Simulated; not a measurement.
# Cd/MgO/TaN: the effect of an inserted layer, part 3 of 8

Aim: how does a layer inserted at one face change the conductance of Cd/MgO/TaN? The lower electrode is Cd hcp(0001), the upper one TaN rock salt(111); the barrier is MgO rock salt(111) (O and O faces). In the first transport cell, after relaxation, the nearest pair of electrode and barrier is Cd–O at 2.04 Å, along the normal, at the lower face and N–O at 3.13 Å, at a slant, too long for a bond, at the upper one. A gap without bonds adds to the barrier. Added layers are forced onto the same net, whatever their own spacing. All share a net of side 3.03 Å, which strains the lower electrode by +0.0 %, the upper one by -3.0 % and the barrier by +0.8 %, against typed lattice constants near PBE's. The first steps treat the bulk electrodes alone.

PBE DFT, plane waves, PAW files (the session's first sound run).

So far: Set-up; The strained electrode, 2 atoms, electrode Cd hcp(0001); The strained electrode, 6 atoms, electrode TaN rock salt(111).

## 4. Relaxing the interfaces, 15 atoms

System of this step: Cd/MgO/TaN. The cell holds 15 atoms: 4 Cd, 4 O, 3 Mg, 2 N and 2 Ta. Cell: a = 3.030 Å, b = 3.030 Å, c = 39.028 Å, α = 90.0°, β = 90.0°, γ = 120.0°. Vacuum lies along c.

The starting distances are typed guesses, too rough for a quantity that is exponential in distance. A short slab in vacuum serves: only the barrier and the layers next to it are taken over, and later cells can add or drop layers in the barrier's middle. The dipole correction removes the field that unlike faces would set up across the vacuum.

input.yaml

```yaml
crystal:
  lattice:
    - [3.03, 0.0, 0.0]
    - [-1.515, 2.6240569735, 0.0]
    - [0.0, 0.0, 39.0283303521]
  atoms:
    - { symbol: Cd, position: [0.33333333, 0.66666667, 0.2049793042] }
    - { symbol: Cd, position: [0.0, 0.0, 0.2780031813] }
    - { symbol: Cd, position: [0.33333333, 0.66666667, 0.3510270585] }
    - { symbol: Cd, position: [0.0, 0.0, 0.4240509356] }
    - { symbol: O, position: [0.0, 0.0, 0.4791391236] }
    - { symbol: Mg, position: [0.33333333, 0.66666667, 0.5103929131] }
    - { symbol: O, position: [0.66666667, 0.33333333, 0.5416467027] }
    - { symbol: Mg, position: [0.0, 0.0, 0.5729004922] }
    - { symbol: O, position: [0.33333333, 0.66666667, 0.6041542818] }
    - { symbol: Mg, position: [0.66666667, 0.33333333, 0.6354080713] }
    - { symbol: O, position: [0.0, 0.0, 0.6666618609] }
    - { symbol: "N", position: [0.33333333, 0.66666667, 0.6948465152] }
    - { symbol: Ta, position: [0.66666667, 0.33333333, 0.7282379087] }
    - { symbol: "N", position: [0.0, 0.0, 0.7616293023] }
    - { symbol: Ta, position: [0.33333333, 0.66666667, 0.7950206958] }
kpoints:
  mp_grid: { grid: [8, 8, 1] }
scf:
  occupations: { method: fermi_dirac, width: 0.1 }
  max_iter: 150
hamiltonian:
  xc: pbe
efield:
  axis: 3
  dipole_correction: true
relax:
  f_tol: 0.04
  max_steps: 60
output:
  forces: true
```

The run is started by

```sh
$ dft run input.yaml --threads 4 --pin off --max-ram 10240MiB --backend cpu --events-out ev --progress --plain --runs-dir out
```

Numbers of over 12 decimals in the logs are rounded to 6 here.

What it wrote:

```text
[...]
Crystal: 15 atoms, lattice volume = 310.310 Å³
Basis set: ecut = 420 eV, 6011 PW (Γ), exchange–correlation on 48×48×540 points (8 copies of the dense FFT grid, shifted against one another)
Bands: 102, of which v1, the nominal top of the filled ones, is band 85 counted from 1 (84 counted from 0)
Symmetry: 6 space group operations
[...]
k-points: 10 of 64 (time reversal used)
[...]
SCF iter   1: F=—  HF=-61694.758961 eV  |F-HF|=—  |Δ(HF+E_count)|=         —  Δρ=9.33e-3  dr2=9.68e0  ethr=1.77e-3  p=-0.073 e·Å  D=-4.25e-2 V/Å  ΔV_dip=1.66 eV  dr2_dipole=8.43e0  V_vac-E_F(+/−)=5.30/3.64 eV  ⟨swp⟩=7.5  Hψ=4123  notcnv=0  defer=19
efield: sawtooth ramp at fractional position 0.9500 (placed from the atoms, in the widest stretch of the axis that holds none; the zero of the levels goes with the place), width 0.1000; the density the first Hamiltonian is built on has a dipole p = -0.073 e·Å; the dipole correction subtracts the counter field D = -4.25e-2 V/Å, which shifts the + side's vacuum level by +1.66 eV against the − side's; the planar-averaged density in the ramp window peaks in size at 3.9e-5 e/Å³
[...]
SCF iter   2: F=—  HF=-61694.647300 eV  |F-HF|=—  |Δ(HF+E_count)|=   1.12e-1  Δρ=1.44e-2  dr2=4.26e0  ethr=1.77e-3  p=-0.049 e·Å  D=-2.87e-2 V/Å  ΔV_dip=1.12 eV  dr2_dipole=5.11e-1  V_vac-E_F(+/−)=4.98/3.86 eV  ⟨swp⟩=1.9  Hψ=1229  notcnv=0  defer=37
[...]
SCF iter  10: F=-61694.581319 eV  HF=-61694.581347 eV  |F-HF|=2.81e-5  |Δ(HF+E_count)|=   5.11e-7  Δρ=6.57e-5  dr2=2.98e-5  ethr=2.35e-8  p=-0.051 e·Å  D=-3.00e-2 V/Å  ΔV_dip=1.17 eV  dr2_dipole=2.82e-6  V_vac-E_F(+/−)=4.99/3.82 eV  ⟨swp⟩=4.5  Hψ=3249  notcnv=0
SCF 1 converged in 10 iterations: F = -61694.581319 eV  dr2 = 2.98e-5
[...]
relax step   1: F+E_penalty+E_count = -61694.58131933 eV  Δ(F+E_penalty+E_count) = +0.000e0 eV  max|allowed force component| = 6.518e0 eV/Å  Δτ_max = 0.0000 Å  (10 SCF iters, dr2 threshold 4.00e-5 eV, accepted)
[...]
SCF iter   1: F=—  HF=-61696.677822 eV  |F-HF|=—  |Δ(HF+E_count)|=         —  Δρ=2.68e-2  dr2=3.05e1  ethr=3.10e-3  p=-0.051 e·Å  D=-3.00e-2 V/Å  ΔV_dip=1.17 eV  dr2_dipole=8.43e0  V_vac-E_F(+/−)=5.32/4.15 eV  ⟨swp⟩=3.9  Hψ=2130  notcnv=0  defer=37
efield: sawtooth ramp at fractional position 0.9500 (handed on by an earlier solve), width 0.1000; the density the first Hamiltonian is built on has a dipole p = -0.051 e·Å; the dipole correction subtracts the counter field D = -3.00e-2 V/Å, which shifts the + side's vacuum level by +1.17 eV against the − side's; the planar-averaged density in the ramp window peaks in size at 9.4e-6 e/Å³
[...]
SCF iter   2: F=—  HF=-61697.001905 eV  |F-HF|=—  |Δ(HF+E_count)|=   3.24e-1  Δρ=5.08e-2  dr2=8.59e1  ethr=3.10e-3  p=-0.056 e·Å  D=-3.24e-2 V/Å  ΔV_dip=1.26 eV  dr2_dipole=1.87e1  V_vac-E_F(+/−)=4.47/3.21 eV  ⟨swp⟩=2.5  Hψ=1527  notcnv=0  defer=42  recentre
[...]
SCF iter  11: F=-61696.219306 eV  HF=-61696.219308 eV  |F-HF|=2.85e-6  |Δ(HF+E_count)|=   4.15e-6  Δρ=2.01e-5  dr2=3.46e-6  ethr=5.88e-8  p=-0.055 e·Å  D=-3.22e-2 V/Å  ΔV_dip=1.26 eV  dr2_dipole=1.48e-8  V_vac-E_F(+/−)=5.06/3.80 eV  ⟨swp⟩=3.2  Hψ=3201  notcnv=0
SCF 2 converged in 11 iterations: F = -61696.219306 eV  dr2 = 3.46e-6
relax step   2: F+E_penalty+E_count = -61696.21930557 eV  Δ(F+E_penalty+E_count) = -1.638e0 eV  max|allowed force component| = 4.253e0 eV/Å  Δτ_max = 0.1948 Å  (11 SCF iters, dr2 threshold 1.00e-4 eV, accepted)
SCF iter   1: F=—  HF=-61697.556383 eV  |F-HF|=—  |Δ(HF+E_count)|=         —  Δρ=2.36e-2  dr2=1.30e1  ethr=3.10e-3  p=-0.055 e·Å  D=-3.22e-2 V/Å  ΔV_dip=1.26 eV  dr2_dipole=2.64e0  V_vac-E_F(+/−)=5.31/4.06 eV  ⟨swp⟩=4.9  Hψ=2342  notcnv=0  defer=31
[...]
SCF iter   9: F=-61697.195626 eV  HF=-61697.195703 eV  |F-HF|=7.78e-5  |Δ(HF+E_count)|=   2.66e-5  Δρ=9.04e-5  dr2=8.25e-5  ethr=5.88e-8  p=-0.057 e·Å  D=-3.33e-2 V/Å  ΔV_dip=1.30 eV  dr2_dipole=1.42e-8  V_vac-E_F(+/−)=5.10/3.80 eV  ⟨swp⟩=3.2  Hψ=3762  notcnv=0
SCF 3 converged in 9 iterations: F = -61697.195626 eV  dr2 = 8.25e-5
relax step   3: F+E_penalty+E_count = -61697.19562558 eV  Δ(F+E_penalty+E_count) = -9.763e-1 eV  max|allowed force component| = 1.094e0 eV/Å  Δτ_max = 0.1949 Å  (9 SCF iters, dr2 threshold 1.00e-4 eV, accepted)
[...]
relax step   4: F+E_penalty+E_count = -61697.55961094 eV  Δ(F+E_penalty+E_count) = -3.640e-1 eV  max|allowed force component| = 6.988e-1 eV/Å  Δτ_max = 0.1948 Å  (9 SCF iters, dr2 threshold 7.92e-5 eV, accepted)
[...]
relax step   5: F+E_penalty+E_count = -61697.71331370 eV  Δ(F+E_penalty+E_count) = -1.537e-1 eV  max|allowed force component| = 4.692e-1 eV/Å  Δτ_max = 0.1942 Å  (9 SCF iters, dr2 threshold 3.23e-5 eV, accepted)
[...]
relax step   6: F+E_penalty+E_count = -61697.76692393 eV  Δ(F+E_penalty+E_count) = -5.361e-2 eV  max|allowed force component| = 2.470e-1 eV/Å  Δτ_max = 0.1496 Å  (8 SCF iters, dr2 threshold 8.98e-5 eV, accepted)
[...]
relax step   7: F+E_penalty+E_count = -61697.76804119 eV  Δ(F+E_penalty+E_count) = -1.117e-3 eV  max|allowed force component| = 7.468e-1 eV/Å  Δτ_max = 0.1957 Å  (10 SCF iters, dr2 threshold 1.69e-5 eV, accepted)
[...]
relax step   8: F+E_penalty+E_count = -61697.77319394 eV  Δ(F+E_penalty+E_count) = -5.153e-3 eV  max|allowed force component| = 6.002e-1 eV/Å  Δτ_max = 0.0484 Å  (8 SCF iters, dr2 threshold 1.00e-4 eV, accepted)
[...]
relax step   9: F+E_penalty+E_count = -61697.78657173 eV  Δ(F+E_penalty+E_count) = -1.338e-2 eV  max|allowed force component| = 3.877e-2 eV/Å  Δτ_max = 0.0531 Å  (7 SCF iters, dr2 threshold 1.00e-4 eV, accepted)
[...]
SCF iter   7: F=-61697.786593 eV  HF=-61697.786593 eV  |F-HF|=3.03e-9  |Δ(HF+E_count)|=   2.85e-8  Δρ=1.66e-6  dr2=7.69e-9  ethr=5.88e-11  p=-0.061 e·Å  D=-3.57e-2 V/Å  ΔV_dip=1.39 eV  dr2_dipole=3.37e-10  V_vac-E_F(+/−)=5.02/3.63 eV  ⟨swp⟩=4.4  Hψ=2913  notcnv=0
[...]
SCF 10 converged in 7 iterations: F = -61697.786593 eV  dr2 = 7.69e-9
relax step  10: F+E_penalty+E_count = -61697.78659337 eV  Δ(F+E_penalty+E_count) = -2.164e-5 eV  max|allowed force component| = 3.786e-2 eV/Å  Δτ_max = 0.0000 Å  (7 SCF iters, accepted)
SCF converged after 7 iterations
Free energy (F): -61697.786593 eV
[...]
Internal energy: -61697.533857 eV  (E = F + TS)
E sigma→0 (E₀):  -61697.660225 eV
Entropy (-TS):   -0.252736 eV (-16.849 meV/atom)
Fermi energy:    6.741123 eV
Dipole field:    D = -0.035674 V/Å  (p = -0.061176 e·Å, saw-weighted, corrected)
Work function:   Φ+ = 5.0194 eV   Φ− = 3.6277 eV
Levels:          The Fermi level and band energies are counted from a zero that moves with the ramp; work functions are not
Vacuum region:   at the solve's end the planar-averaged density reaches 5.26e-5 e/Å³ inside the ramp window [0.9244, 0.0756] (bound 1e-5 e/Å³); by the running means of the window's planes the mean density over a ramp is at most 5.17e-5 e/Å³, which is held to the bound (the quickstart, § The vacuum guard, A window that rings)
[...]
--- Forces (eV/Å), atoms counted from 1 ---
  atom   1  Cd     0.00000000     0.00000000     0.00295206
  atom   2  Cd    -0.00000000     0.00000000    -0.00227268
  atom   3  Cd     0.00000000     0.00000000    -0.01380778
  atom   4  Cd     0.00000000     0.00000000     0.00848229
  atom   5  O     -0.00000000     0.00000000     0.03020161
  atom   6  Mg     0.00000000     0.00000000     0.01310787
  atom   7  O      0.00000000     0.00000000    -0.03786069
  atom   8  Mg     0.00000000     0.00000000     0.03054578
  atom   9  O      0.00000000     0.00000000     0.00568031
  atom  10  Mg     0.00000000     0.00000000    -0.03153580
  atom  11  O      0.00000000     0.00000000    -0.01682817
  atom  12  N      0.00000000     0.00000000     0.01205543
  atom  13  Ta    -0.00000000     0.00000000    -0.00125433
  atom  14  N     -0.00000000     0.00000000    -0.01377971
  atom  15  Ta     0.00000000    -0.00000000     0.01435780
  max |Σ_I F_I| component: 4.40e-5 eV/Å
--- Relaxed structure (10 steps of the walk, 10 accepted, 0 SCFs on fresh bases) ---
  F+E_penalty+E_count = -61697.78659337 eV   max|allowed force component| = 3.786e-2 eV/Å
  atoms:
    - { symbol: Cd, position: [0.333333, 0.666667, 0.206059] }
    - { symbol: Cd, position: [-3.70074341197061e-17, 3.1826393109268567e-17, 0.282370] }
    - { symbol: Cd, position: [0.333333, 0.666667, 0.352101] }
    - { symbol: Cd, position: [-3.7007434119706075e-17, 3.182639310926856e-17, 0.419708] }
    - { symbol: O, position: [-3.7007434119705933e-17, 3.1826393109268487e-17, 0.472071] }
    - { symbol: Mg, position: [0.333333, 0.666667, 0.498639] }
    - { symbol: O, position: [0.666667, 0.333333, 0.531579] }
    - { symbol: Mg, position: [-3.7007434119705915e-17, 3.1826393109268826e-17, 0.562592] }
    - { symbol: O, position: [0.333333, 0.666667, 0.593043] }
    - { symbol: Mg, position: [0.666667, 0.333333, 0.627476] }
    - { symbol: O, position: [-3.700743411970622e-17, 3.182639310926857e-17, 0.651818] }
    - { symbol: N, position: [0.333333, 0.666667, 0.718290] }
    - { symbol: Ta, position: [0.666667, 0.333333, 0.742283] }
    - { symbol: N, position: [-3.700743411970572e-17, 3.1826393109268973e-17, 0.778177] }
    - { symbol: Ta, position: [0.333333, 0.666667, 0.811891] }
```

It took 78 s on 4 threads of Arm Neoverse V1, shared host; peak memory 0.96 GiB.

Relaxation path:

```
step  energy less that of the first step (eV)  largest force component (eV/Å)
   1                                   0.0000                          6.5182
   2                                  -1.6380                          4.2534
   3                                  -2.6143                          1.0941
   4                                  -2.9783                          0.6988
   5                                  -3.1320                          0.4692
   6                                  -3.1856                          0.2470
   7                                  -3.1867                          0.7468
   8                                  -3.1919                          0.6002
   9                                  -3.2053                          0.0388
  10                                  -3.2053                          0.0379
```

Forces are held to the 6 operations that the run works with; a distortion that breaks them can't arise in this run.

The atoms that moved most (Å):

```
atom     dx     dy      dz  length
 N12  0.000  0.000   0.915   0.915
Ta15  0.000  0.000   0.658   0.658
 N14  0.000  0.000   0.646   0.646
 O11  0.000  0.000  -0.579   0.579
Ta13  0.000  0.000   0.548   0.548
 Mg6  0.000  0.000  -0.459   0.459
  O9  0.000  0.000  -0.434   0.434
 Mg8  0.000  0.000  -0.402   0.402
```

The relaxed structure:

```cif
data_structure
_symmetry_space_group_name_H-M 'P 1'
_symmetry_Int_Tables_number 1
_cell_length_a 3.0300
_cell_length_b 3.0300
_cell_length_c 39.0283
_cell_angle_alpha 90.000
_cell_angle_beta 90.000
_cell_angle_gamma 120.000
_cell_volume 310.31
loop_
_atom_site_label
_atom_site_type_symbol
_atom_site_fract_x
_atom_site_fract_y
_atom_site_fract_z
_atom_site_occupancy
Cd1 Cd 0.33333 0.66667 0.20606 1
Cd2 Cd 0.00000 0.00000 0.28237 1
Cd3 Cd 0.33333 0.66667 0.35210 1
Cd4 Cd 0.00000 0.00000 0.41971 1
O5 O 0.00000 0.00000 0.47207 1
Mg6 Mg 0.33333 0.66667 0.49864 1
O7 O 0.66667 0.33333 0.53158 1
Mg8 Mg 0.00000 0.00000 0.56259 1
O9 O 0.33333 0.66667 0.59304 1
Mg10 Mg 0.66667 0.33333 0.62748 1
O11 O 0.00000 0.00000 0.65182 1
N12 N 0.33333 0.66667 0.71829 1
Ta13 Ta 0.66667 0.33333 0.74228 1
N14 N 0.00000 0.00000 0.77818 1
Ta15 Ta 0.33333 0.66667 0.81189 1
```

This step gave:

- free energy: -61697.7866 eV
- Fermi energy: 6.741 eV

The largest force component on a free atom ends at 0.038 eV/Å. At one or more of this run's solves the program warned of density in the dipole ramp over its bound, where dipole, forces and levels can be off.

[end of part 3 of 8]

[Logs are printed without paths, hosts, clocks, repeated set-up lines and the standing remarks that a program may print on its own settings, such as how far it seeks lower states.]

[Hosts, paths, dates, database ids (printed as entryN), source tags and the programs' standing remarks are cut or masked in the printed files.]
